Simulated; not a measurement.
**Cl on Mo(110): change of the work function**

How does Cl on the hollow site change the work function of Mo(110) as the layer fills?

Calculated with an electronic-structure code; plane-wave DFT, PBE, built-in PAW.

This is a report of a sequence of runs, with most program output left out.

**1. The starting structure**

The cell holds 4 atoms: 4 Mo. Its edges and angles: a = 2.728 Å, b = 2.728 Å, c = 24.682 Å, α = 90.0°, β = 90.0°, γ = 70.5°. Vacuum lies along c.

**2. The clean slab**

The bare slab comes first, as the zero from which every change is counted. The two lowest layers are held at bulk places and the upper ones relax. The dipole correction removes the false field that a one-sided slab makes across the periodic vacuum, so each face gets a flat vacuum level of its own.

File input.yaml:

```yaml
crystal:
  lattice:
    - [2.2273863607, -1.575, 0.0]
    - [2.2273863607, 1.575, 0.0]
    - [0.0, 0.0, 24.6821590822]
  atoms:
    - { symbol: Mo, position: [0.0, 0.0, 0.3646358477] }
    - { symbol: Mo, position: [0.5, 0.5, 0.4548786159] }
    - { symbol: Mo, position: [0.0, 0.0, 0.5451213841] }
    - { symbol: Mo, position: [0.5, 0.5, 0.6353641523] }
kpoints:
  mp_grid: { grid: [12, 12, 1] }
hamiltonian:
  xc: pbe
scf:
  occupations: { method: fermi_dirac, width: 0.1 }
  convergence: { dr2_threshold: 1.0e-08 }
efield:
  axis: 3
  dipole_correction: true
  ramp_position: 0.97
  ramp_width: 0.06
relax:
  f_tol: 0.02
  max_steps: 60
  constraints: [{ sites: [0, 1] }]
output:
  write_potential: true
  write_density: true
  volumetric_format: npy
```

Launch:

```
dft run input.yaml --threads 4 --pin off --max-ram 16384MiB --backend cpu --events-out ev --progress --plain --runs-dir out
```

It took 26 s on 4 threads of Arm Neoverse V1, shared host; peak memory 0.6 GiB; 1.7 min of CPU time.

Step by step:

| step | energy less that of the first step (eV) | largest force component (eV/Å) |
| --- | --- | --- |
| 1 | 0.0000 | 0.6071 |
| 2 | 0.0156 | 0.8030 |
| 3 | -0.0210 | 0.1718 |
| 4 | -0.0224 | 0.0062 |

Relaxation step 2 was tried and not accepted.

The run keeps the 4 symmetry operations that it works with, so distortions that break them were not tested.

The atoms that moved most (Å):

| atom | dx | dy | dz | length |
| --- | --- | --- | --- | --- |
| Mo4 | 0.000 | 0.000 | -0.059 | 0.059 |
| Mo3 | 0.000 | 0.000 | 0.022 | 0.022 |

This step gave:

```
energy at zero smearing        : -19821.6053 eV
work function, upper face      : 4.598 eV
work function, lower face      : 4.696 eV
dipole along the normal        : 0.003789 e·Å
step between the vacuum levels : -0.09771 eV
```

Running mean over 2.227 Å of the planar mean; the ramp of the sawtooth is left out. Table of electron's electrostatic potential energy less the Fermi level by z:

| z (Å) | electron's electrostatic potential energy less the Fermi level (eV) |
| --- | --- |
| 4 | 4.69 |
| 5 | 4.68 |
| 6 | 4.55 |
| 7 | 3.21 |
| 8 | -5.98 |
| 9 | -12.4 |
| 10 | -12.7 |
| 11 | -12.9 |
| 12 | -12.7 |
| 13 | -12.8 |
| 14 | -13.4 |
| 15 | -13.3 |
| 16 | -11.5 |
| 17 | -1.49 |
| 18 | 3.99 |
| 19 | 4.54 |
| 20 | 4.59 |
| 21 | 4.60 |

The relaxation took 4 steps and lowered the energy by 0.022 eV; the largest force on the free atoms ends at 0.0062 eV/Å.

The work function of the upper face is 4.60 eV.

**3. The covered slab, k-mesh 4×4×1, coverage 0.111 ML**

System of this step: Cl/Mo(110). The cell holds 37 atoms: 36 Mo and 1 Cl. Cell: a = 8.184 Å, b = 8.184 Å, c = 26.782 Å, α = 90.0°, β = 90.0°, γ = 70.5°. Vacuum lies along c.

The clean slab as it ended is repeated in the plane and the adsorbate is set on one face; the cell's size fixes the coverage, and the k-mesh shrinks with it to keep the sampling density about even. Adsorbate and upper layers relax, since the dipole depends on the height.

File input.yaml:

```yaml
crystal:
  lattice:
    - [6.6821590821, -4.725, 0.0]
    - [6.6821590821, 4.725, 0.0]
    - [0.0, 0.0, 26.7815443453]
  atoms:
    - { symbol: Mo, position: [0.0, 0.0, 0.3360523159] }
    - { symbol: Mo, position: [0.1666666667, 0.1666666667, 0.4192210209] }
    - { symbol: Mo, position: [0.0, 0.0, 0.5032199017] }
    - { symbol: Mo, position: [0.1666666667, 0.1666666667, 0.5833553754] }
    - { symbol: Mo, position: [0.0, 0.3333333333, 0.3360523159] }
    - { symbol: Mo, position: [0.1666666667, 0.5, 0.4192210209] }
    - { symbol: Mo, position: [0.0, 0.3333333333, 0.5032199017] }
    - { symbol: Mo, position: [0.1666666667, 0.5, 0.5833553754] }
[... 25 atom lines left out ...]
    - { symbol: Mo, position: [0.8333333333, 0.8333333333, 0.4192210209] }
    - { symbol: Mo, position: [0.6666666667, 0.6666666667, 0.5032199017] }
    - { symbol: Mo, position: [0.8333333333, 0.8333333333, 0.5833553754] }
    - { symbol: Cl, position: [0.28, 0.28, 0.6639476841] }
kpoints:
  mp_grid: { grid: [4, 4, 1] }
hamiltonian:
  xc: pbe
scf:
  occupations: { method: fermi_dirac, width: 0.1 }
  convergence: { dr2_threshold: 1.0e-08 }
efield:
  axis: 3
  dipole_correction: true
  ramp_position: 0.97
  ramp_width: 0.06
relax:
  f_tol: 0.02
  max_steps: 60
  constraints:
    - { sites: [0, 1, 4, 5, 8, 9, 12, 13, 16, 17, 20, 21, 24, 25, 28, 29, 32, 33] }
output:
  write_potential: true
  write_density: true
  volumetric_format: npy
```

The job ended after 12 min (4 threads; peak memory 9.4 GiB).

This run has no spin polarisation although its electron count is odd.

The steps of the relaxation:

| step | energy less that of the first step (eV) | largest force component (eV/Å) |
| --- | --- | --- |
| 1 | 0.0000 | 1.0271 |
| 2 | -0.1506 | 0.3790 |
| 3 | -0.1786 | 0.1666 |
| 4 | -0.1840 | 0.0140 |

The run keeps the 2 symmetry operations that it works with, so distortions that break them were not tested.

The atoms that moved most (Å):

| atom | dx | dy | dz | length |
| --- | --- | --- | --- | --- |
| Cl37 | 0.017 | 0.000 | -0.193 | 0.194 |
| Mo4 | -0.071 | 0.000 | 0.041 | 0.082 |
| Mo20 | 0.057 | 0.000 | -0.011 | 0.058 |
| Mo16 | 0.023 | 0.010 | 0.038 | 0.046 |
| Mo8 | 0.023 | -0.010 | 0.038 | 0.046 |
| Mo27 | 0.006 | -0.014 | -0.016 | 0.023 |
| Mo11 | 0.006 | 0.014 | -0.016 | 0.023 |
| Mo15 | 0.010 | 0.000 | 0.013 | 0.016 |

The relaxed structure:

```xyz
37
Lattice="6.6822 -4.7250 0.0000 6.6822 4.7250 0.0000 0.0000 0.0000 26.7815" Properties=species:S:1:pos:R:3
Mo    0.0000    0.0000    9.0000
Mo    2.2274    0.0000   11.2274
Mo    0.0057    0.0000   13.4700
Mo    2.1561    0.0000   15.6646
Mo    2.2274    1.5750    9.0000
Mo    4.4548    1.5750   11.2274
Mo    2.2373    1.5749   13.4896
Mo    4.4774    1.5648   15.6614
Mo    4.4548    3.1500    9.0000
Mo    6.6822    3.1500   11.2274
Mo    4.4610    3.1643   13.4607
Mo    6.6825    3.1378   15.6242
Mo    2.2274   -1.5750    9.0000
Mo    4.4548   -1.5750   11.2274
Mo    2.2373   -1.5749   13.4896
Mo    4.4774   -1.5648   15.6614
Mo    4.4548    0.0000    9.0000
Mo    6.6822    0.0000   11.2274
Mo    4.4526    0.0000   13.4843
Mo    6.7389    0.0000   15.6120
Mo    6.6822    1.5750    9.0000
Mo    8.9095    1.5750   11.2274
Mo    6.6752    1.5797   13.4757
Mo    8.9113    1.5681   15.6152
Mo    4.4548   -3.1500    9.0000
Mo    6.6822   -3.1500   11.2274
Mo    4.4610   -3.1643   13.4607
Mo    6.6825   -3.1378   15.6242
Mo    6.6822   -1.5750    9.0000
Mo    8.9095   -1.5750   11.2274
Mo    6.6752   -1.5797   13.4757
Mo    8.9113   -1.5681   15.6152
Mo    8.9095    0.0000    9.0000
Mo   11.1369    0.0000   11.2274
Mo    8.9085    0.0000   13.4774
Mo   11.1485    0.0000   15.6128
Cl    3.7595    0.0000   17.5881
```

Numbers from this step:

```
energy at zero smearing        : -179476.6753 eV
work function, upper face      : 4.518 eV
work function, lower face      : 4.678 eV
dipole along the normal        : 0.05584 e·Å
step between the vacuum levels : -0.1600 eV
```

Running mean over 2.227 Å of the planar mean; the ramp of the sawtooth is left out. Electron's electrostatic potential energy less the Fermi level against z:

| z (Å) | electron's electrostatic potential energy less the Fermi level (eV) |
| --- | --- |
| 4 | 4.68 |
| 5 | 4.66 |
| 6 | 4.54 |
| 7 | 3.19 |
| 8 | -5.99 |
| 9 | -12.4 |
| 10 | -12.7 |
| 11 | -12.9 |
| 12 | -12.7 |
| 13 | -12.8 |
| 14 | -13.3 |
| 15 | -13.3 |
| 16 | -11.8 |
| 17 | -2.56 |
| 18 | 2.95 |
| 19 | 4.17 |
| 20 | 4.50 |
| 21 | 4.52 |
| 22 | 4.52 |
| 23 | 4.52 |

The relaxation took 4 steps and lowered the energy by 0.18 eV; the largest force on the free atoms ends at 0.014 eV/Å.

The covered face has 4.52 eV, -0.08 eV against the clean one; the bare back face has moved by -0.02 eV, a measure of how thin the slab is.

**4. Adsorbate added, k-mesh 6×6×1, coverage 0.25 ML**

System of this step: Cl/Mo(110). The cell holds 17 atoms: 16 Mo and 1 Cl. Its edges and angles: a = 5.456 Å, b = 5.456 Å, c = 26.782 Å, α = 90.0°, β = 90.0°, γ = 70.5°. Vacuum lies along c.

Another coverage, to see how the dipoles act on each other as their distance changes.

File input.yaml:

```yaml
crystal:
  lattice:
    - [4.4547727214, -3.15, 0.0]
    - [4.4547727214, 3.15, 0.0]
    - [0.0, 0.0, 26.7815443453]
  atoms:
    - { symbol: Mo, position: [0.0, 0.0, 0.3360523159] }
    - { symbol: Mo, position: [0.25, 0.25, 0.4192210209] }
    - { symbol: Mo, position: [0.0, 0.0, 0.5032199017] }
    - { symbol: Mo, position: [0.25, 0.25, 0.5833553754] }
    - { symbol: Mo, position: [0.0, 0.5, 0.3360523159] }
    - { symbol: Mo, position: [0.25, 0.75, 0.4192210209] }
    - { symbol: Mo, position: [0.0, 0.5, 0.5032199017] }
    - { symbol: Mo, position: [0.25, 0.75, 0.5833553754] }
    - { symbol: Mo, position: [0.5, 0.0, 0.3360523159] }
    - { symbol: Mo, position: [0.75, 0.25, 0.4192210209] }
    - { symbol: Mo, position: [0.5, 0.0, 0.5032199017] }
    - { symbol: Mo, position: [0.75, 0.25, 0.5833553754] }
    - { symbol: Mo, position: [0.5, 0.5, 0.3360523159] }
    - { symbol: Mo, position: [0.75, 0.75, 0.4192210209] }
    - { symbol: Mo, position: [0.5, 0.5, 0.5032199017] }
    - { symbol: Mo, position: [0.75, 0.75, 0.5833553754] }
    - { symbol: Cl, position: [0.42, 0.42, 0.6639476841] }
kpoints:
  mp_grid: { grid: [6, 6, 1] }
hamiltonian:
  xc: pbe
scf:
  occupations: { method: fermi_dirac, width: 0.1 }
  convergence: { dr2_threshold: 1.0e-08 }
efield:
  axis: 3
  dipole_correction: true
  ramp_position: 0.97
  ramp_width: 0.06
relax:
  f_tol: 0.02
  max_steps: 60
  constraints: [{ sites: [0, 1, 4, 5, 8, 9, 12, 13] }]
output:
  dos: { projected: true, e_range: [-8, 4] }
  write_potential: true
  write_density: true
  volumetric_format: npy
  elf: true
```

Wall time 4.4 min (4 threads); peak memory 2.9 GiB.

The steps of the relaxation:

| step | energy less that of the first step (eV) | largest force component (eV/Å) |
| --- | --- | --- |
| 1 | 0.0000 | 1.0184 |
| 2 | -0.1203 | 0.5478 |
| 3 | -0.1862 | 0.2366 |
| 4 | -0.1921 | 0.0794 |
| 5 | -0.1927 | 0.0329 |
| 6 | -0.1929 | 0.0048 |

The run keeps the 2 symmetry operations that it works with, so distortions that break them were not tested.

The atoms that moved most (Å):

| atom | dx | dy | dz | length |
| --- | --- | --- | --- | --- |
| Cl17 | -0.017 | 0.000 | -0.191 | 0.192 |
| Mo4 | -0.109 | 0.000 | 0.058 | 0.123 |
| Mo16 | 0.071 | 0.000 | -0.042 | 0.083 |
| Mo12 | 0.039 | 0.018 | 0.037 | 0.057 |
| Mo8 | 0.039 | -0.018 | 0.037 | 0.057 |
| Mo3 | 0.021 | 0.000 | -0.039 | 0.045 |
| Mo11 | 0.005 | 0.006 | 0.016 | 0.018 |
| Mo7 | 0.005 | -0.006 | 0.016 | 0.018 |

The relaxed structure:

```xyz
17
Lattice="4.4548 -3.1500 0.0000 4.4548 3.1500 0.0000 0.0000 0.0000 26.7815" Properties=species:S:1:pos:R:3
Mo    0.0000    0.0000    9.0000
Mo    2.2274    0.0000   11.2274
Mo    0.0215    0.0000   13.4378
Mo    2.1183    0.0000   15.6808
Mo    2.2274    1.5750    9.0000
Mo    4.4548    1.5750   11.2274
Mo    2.2325    1.5695   13.4931
Mo    4.4938    1.5565   15.6604
Mo    2.2274   -1.5750    9.0000
Mo    4.4548   -1.5750   11.2274
Mo    2.2325   -1.5695   13.4931
Mo    4.4938   -1.5565   15.6604
Mo    4.4548    0.0000    9.0000
Mo    6.6822    0.0000   11.2274
Mo    4.4497    0.0000   13.4758
Mo    6.7534    0.0000   15.5814
Cl    3.7247    0.0000   17.5904
```

Numbers from this step:

```yaml
energy_at_zero_smearing: -80368.6765 eV
work_function_upper_face: 4.450 eV
work_function_lower_face: 4.656 eV
dipole_along_the_normal: 0.03204 e·Å
step_between_the_vacuum_levels: -0.2066 eV
```

The density of states has structure finer than the step of the table below, so its rows give means over 0.25 eV, whole bins alone (the curve runs from -8 to 1.41 eV). Peaks (eV: height): -3.820: 28.9, -3.190: 31.0, -2.920: 31.1, -2.740: 29.8, -2.530: 27.9, -1.650: 27.1, 1.200: 27.2.

The density of states by energy, zero at the Fermi level; means over each step:

energy (eV), density of states (states/eV a cell) and a bar:
```
    -7.00        0.0 
    -6.75        0.6 #
    -6.50        1.2 ##
    -6.25        3.0 ####
    -6.00        5.3 #######
    -5.75        3.4 ####
    -5.50       13.1 ################
    -5.25        4.1 #####
    -5.00        6.5 ########
    -4.75       14.3 ##################
    -4.50       17.3 ######################
    -4.25       17.0 #####################
    -4.00       17.6 ######################
    -3.75       24.2 ##############################
    -3.50       19.5 ########################
    -3.25       21.9 ###########################
    -3.00       23.4 #############################
    -2.75       23.8 ##############################
    -2.50       19.0 ########################
    -2.25       21.8 ###########################
    -2.00       19.6 ########################
    -1.75       23.4 #############################
    -1.50       23.1 #############################
    -1.25       17.8 ######################
    -1.00       14.9 ###################
    -0.75       12.6 ################
    -0.50       13.5 #################
    -0.25       12.7 ################
     0.00       14.1 #################
     0.25       16.3 ####################
     0.50       19.5 ########################
     0.75       21.0 ##########################
     1.00       23.6 #############################
     1.25       23.4 #############################
```

Projected DOS per atom over height of the atomic layer and energy from the Fermi level. Layers: Mo4 Mo4 Mo4 Mo4 Cl from below.

Values in states/eV, 22 rows by 5 columns, each cell a mean:
```
1.4 1.6 1.5 1.4 0.2
1.4 1.2 1.2 1.3 0.1
1.4 0.9 0.8 1.1 0.1
1.1 0.5 0.5 1.0 0.1
1.2 0.5 0.5 0.9 0.1
1.3 0.6 0.6 1.2 0.1
1.8 0.9 0.9 1.4 0.1
1.5 1.2 1.2 1.5 0.2
1.4 1.2 1.2 1.4 0.2
1.4 1.5 1.4 1.3 0.2
1.1 1.7 1.8 1.1 0.3
1.2 1.3 1.3 1.2 0.4
1.1 1.4 1.3 1.1 0.3
0.6 1.5 1.5 0.6 0.3
0.4 1.1 1.2 0.4 0.3
0.1 0.3 0.3 0.2 2.1
0.0 0.1 0.2 0.5 4.6
0.0 0.1 0.1 0.3 2.7
0.0 0.1 0.1 0.1 0.3
0.0 0.0 0.0 0.0 0.0
0.0 0.0 0.0 0.0 0.0
0.0 0.0 0.0 0.0 0.0
```
Columns: height of the atomic layer (Å) from 9 to 17.6 (not evenly spaced); rows upwards: energy from the Fermi level (eV) from -7.96 to 1.34.

Valence density in the ca plane at fractional y = 0.000, with atoms of Mo within 0.2 Å of it. It is the smooth field of the valence electrons, not physical close to the nuclei.

Values in e/Å³, 8 rows by 16 columns, each cell a mean:
```
4.4 0.9 0.3 0.3 3.0 2.6 0.3 0.2 0.1 0.0 0.0 0.0 0.0 0.0 0.0 0.0
0.6 0.3 0.3 0.3 0.5 0.4 0.3 0.3 0.1 0.0 0.0 0.0 0.0 0.0 0.0 0.0
1.2 0.4 0.3 0.3 0.8 0.8 0.3 0.3 0.1 0.0 0.0 0.0 0.0 0.0 0.0 0.0
5.5 1.1 0.3 0.3 3.7 3.7 0.3 0.2 0.1 0.0 0.0 0.0 0.0 0.0 0.0 0.0
4.4 0.9 0.3 0.3 2.9 2.9 0.3 0.3 0.1 0.0 0.0 0.0 0.0 0.0 0.0 0.0
0.6 0.3 0.3 0.3 0.5 0.5 0.3 0.4 0.1 0.0 0.0 0.0 0.0 0.0 0.0 0.0
1.2 0.4 0.3 0.3 0.9 0.8 0.3 0.3 0.1 0.0 0.0 0.0 0.0 0.0 0.0 0.0
5.5 1.1 0.3 0.3 4.0 3.4 0.3 0.2 0.1 0.0 0.0 0.0 0.0 0.0 0.0 0.0
```
Columns run along c (16.0 Å, from fractional 0.32 to 0.92 of the cell), rows up along a (5.5 Å). Atoms in or near the plane, at fractional coordinates: Mo at (0.34, 0.00), Mo at (0.50, 0.00), Mo at (0.34, 0.50), Mo at (0.50, 0.50).

ELF in the ca plane at fractional y = 0.000, with atoms of Mo within 0.2 Å of it. It is the smooth field of the valence electrons, not physical close to the nuclei.

Values, 8 rows by 16 columns, each cell a mean:
```
0.66 0.38 0.34 0.34 0.55 0.50 0.34 0.37 0.39 0.11 0.01 0.00 0.00 0.00 0.00 0.00
0.34 0.36 0.31 0.39 0.31 0.31 0.36 0.37 0.33 0.06 0.00 0.00 0.00 0.00 0.00 0.00
0.42 0.33 0.31 0.37 0.34 0.34 0.33 0.33 0.24 0.03 0.00 0.00 0.00 0.00 0.00 0.00
0.62 0.41 0.36 0.35 0.56 0.56 0.33 0.35 0.22 0.02 0.00 0.00 0.00 0.00 0.00 0.00
0.66 0.38 0.34 0.34 0.53 0.53 0.33 0.35 0.29 0.03 0.00 0.00 0.00 0.00 0.00 0.00
0.34 0.35 0.31 0.38 0.32 0.33 0.39 0.36 0.36 0.07 0.00 0.00 0.00 0.00 0.00 0.00
0.42 0.33 0.31 0.37 0.36 0.35 0.40 0.36 0.39 0.12 0.01 0.00 0.00 0.00 0.00 0.00
0.62 0.41 0.36 0.34 0.57 0.55 0.35 0.38 0.41 0.14 0.01 0.00 0.00 0.00 0.00 0.00
```
Columns run along c (16.0 Å, from fractional 0.32 to 0.92 of the cell), rows up along a (5.5 Å). Atoms in or near the plane, at fractional coordinates: Mo at (0.34, 0.00), Mo at (0.50, 0.00), Mo at (0.34, 0.50), Mo at (0.50, 0.50).

Electrostatic potential energy in the ca plane at fractional y = 0.000, with atoms of Mo within 0.2 Å of it. With pseudopotentials it is smooth inside the atoms' cores, unlike the true potential.

Ten even steps from '0' (-69 eV) to '9' (9 eV), each cell a mean:
```
00158999998510048999999999999999999999999999
33479999999743468999999999999999999999999999
77889998999987789999999999999999999999999999
88999998999998899998999999999999999999999999
77889998999987789998999999999999999999999999
32479999999742368999999999999999999999999999
00158999998510037999999999999999999999999999
00048999998500027999999999999999999999999999
10268999999620148999999999999999999999999999
65689999999865679998999999999999999999999999
88899998999988899998899999999999999999999999
88899998999988899998899999999999999999999999
65689999999865579999999999999999999999999999
10268999998620158999999999999999999999999999
00048999998400037999999999999999999999999999
```
Columns run along c (16.0 Å, from fractional 0.32 to 0.92 of the cell; values clipped at the 3rd and 97th percentile), rows up along a (5.5 Å). Atoms in or near the plane, at fractional coordinates: Mo at (0.34, 0.00), Mo at (0.50, 0.00), Mo at (0.34, 0.50), Mo at (0.50, 0.50).

The relaxation took 6 steps and lowered the energy by 0.19 eV; the largest force on the free atoms ends at 0.0048 eV/Å.

By hand: a sheet of dipoles makes a step −p/(ε₀A) in the electron's potential. With e/ε₀ = 180.95 V·Å, p = 0.03204 e·Å and A = 28.07 Å², that is −180.95 × (0.03204) / 28.07 = -0.207 eV, and the two vacuum levels of the run differ by -0.207 eV.

The covered face has 4.45 eV, -0.15 eV against the clean one; the bare back face has moved by -0.04 eV, a measure of how thin the slab is.

(Continued in part 2 of 2.)

[Logs are printed without paths, hosts, clocks, repeated set-up lines and the standing remarks that a program may print on its own settings, such as how far it seeks lower states.]

[Hosts, paths, dates, database ids (printed as entryN), source tags and the programs' standing remarks are cut or masked in the printed files.]

[Maps of the electrostatic potential energy from the program leave out the sawtooth potential of an applied field or a dipole correction, so their vacuum need not be flat; planar profiles and work functions include it.]

[The density of states shown here was stored with 400 of the rows of the run's finer table, so its peaks can read low, often by over a quarter, or be missed, and its means over a window can be off by a tenth or more.]
